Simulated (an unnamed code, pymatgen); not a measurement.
# InNi3P: how the pattern answers In on site 1 exchanged with Ni on site 2

Space group Pm-3m (no. 221), a = 4.2092 Å.

```csv
site,atom,x,y,z
1a,In,0,0,0
3c,Ni,0,1/2,1/2
1b,P,1/2,1/2,1/2
```

The structure is made up (other elements in a known structure type) and was relaxed with DFT (PBE) in that symmetry; it need not be stable.

The pattern is calculated, not measured: kinematic powder X-ray diffraction, neutral independent atoms without anomalous dispersion, Lorentz-polarisation factor of an unpolarised beam without monochromator (pymatgen; no thermal factor).

Radiation: Cu Kα (mean) X-rays, λ = 1.54184 Å; lines of intensity 0.1 or more. Sites are counted in the order of the table. The series: In on site 1 exchanged with Ni on site 2. At x = 0.4 the mixed sites hold 0.6 In, 0.4 Ni (multiplicity 1); 0.8667 Ni, 0.1333 In (multiplicity 3), and the other members scale with x.

Line positions don't change along the series; relative intensities do. Lines of equal d are named together, the strongest family first.

```csv
2θ (°),hkl,x = 0,0.02,0.1,0.3,0.4
21.11,100,1.3,1.1,0.5,<0.1,0.3
30.02,110,22.6,21.8,19.0,12.7,10.1
36.99,111,100.0,100.0,100.0,100.0,100.0
42.98,200,71.4,71.4,71.4,71.4,71.4
48.35,210,0.9,0.8,0.4,<0.1,<0.1
53.31,211,8.6,8.3,7.2,4.7,3.7
62.40,220,44.2,44.2,44.2,44.2,44.2
66.66,221+300,0.5,0.4,0.2,<0.1,<0.1
70.78,310,3.8,3.6,3.1,2.1,1.6
74.81,311,34.0,34.0,34.0,34.0,34.0
78.76,222,14.6,14.6,14.6,14.6,14.6
82.66,320,0.2,0.2,0.1,<0.1,<0.1
86.52,321,4.7,4.5,3.9,2.6,2.0
94.21,400,7.3,7.3,7.3,7.3,7.3
98.08,322+410,0.3,0.3,0.2,<0.1,<0.1
101.98,411+330,2.9,2.8,2.4,1.6,1.2
105.94,331,17.1,17.1,17.1,17.1,17.1
109.98,420,25.8,25.8,25.8,25.8,25.8
114.13,421,0.4,0.3,0.2,<0.1,<0.1
118.42,332,2.1,2.0,1.7,1.1,0.9
```

Among lines that reach an intensity of 2 and stay in both lists, at x = 0.4 110 falls most (22.6 to 10.1). Each list is scaled to its own strongest line, so a change of that line moves all others; ratios of lines are what counts.

The contrast between In and Ni is 21 electrons for X-rays and 6.24 fm for neutrons (4.065 and 10.3 fm).

The same ends with neutrons of λ = 1.594 Å (absorption by In left out) (isotropic B of 1.37 Å² (In), 1.34 Å² (Ni) and 1.57 Å² (P)), 2θ from 5° to 120°, the lines of either list (24 at most); a dash means under 0.1:

| 2θ (°) | hkl | x = 0 | 0.4 |
| --- | --- | --- | --- |
| 21.83 | 100 | 33.7 | 16.8 |
| 31.06 | 110 | 0.3 | 1.2 |
| 38.29 | 111 | 100.0 | 100.0 |
| 44.51 | 200 | 99.2 | 99.2 |
| 50.10 | 210 | 24.9 | 12.3 |
| 55.27 | 211 | 0.2 | 0.7 |
| 64.76 | 220 | 93.1 | 93.1 |
| 69.23 | 221+300 | 16.2 | 8.0 |
| 73.56 | 310 | 0.1 | 0.4 |
| 77.80 | 311 | 74.0 | 74.0 |
| 81.98 | 222 | 39.7 | 39.6 |
| 86.11 | 320 | 8.6 | 4.2 |
| 90.22 | 321 | 0.2 | 0.5 |
| 98.47 | 400 | 22.1 | 22.1 |
| 102.65 | 410+322 | 13.1 | 6.4 |
| 106.90 | 411+330 | 0.1 | 0.3 |
| 111.25 | 331 | 43.9 | 43.9 |
| 115.73 | 420 | 74.3 | 74.3 |

Wall times in the study that this comes from, which may hold more runs than are used here (InNi3P), all on 4 threads of Arm Neoverse V2, shared host:

| program | run | level | atoms | k-mesh | cutoff | runs | wall time |
| --- | --- | --- | --- | --- | --- | --- | --- |
| pymatgen | X-ray powder pattern | – | – | – | – | 5 | 1.2 s each |
| pymatgen | neutron powder pattern | – | – | – | – | 2 | 1.2 s each |
| unnamed code | cell relaxation | PBE, spin-polarised | 5 | 7×7×7 | 420 eV | 1 | 15 s |

[Logs are printed without paths, hosts, clocks, repeated set-up lines and the standing remarks that a program may print on its own settings, such as how far it seeks lower states.]

[A formula made up here can match a known compound.]
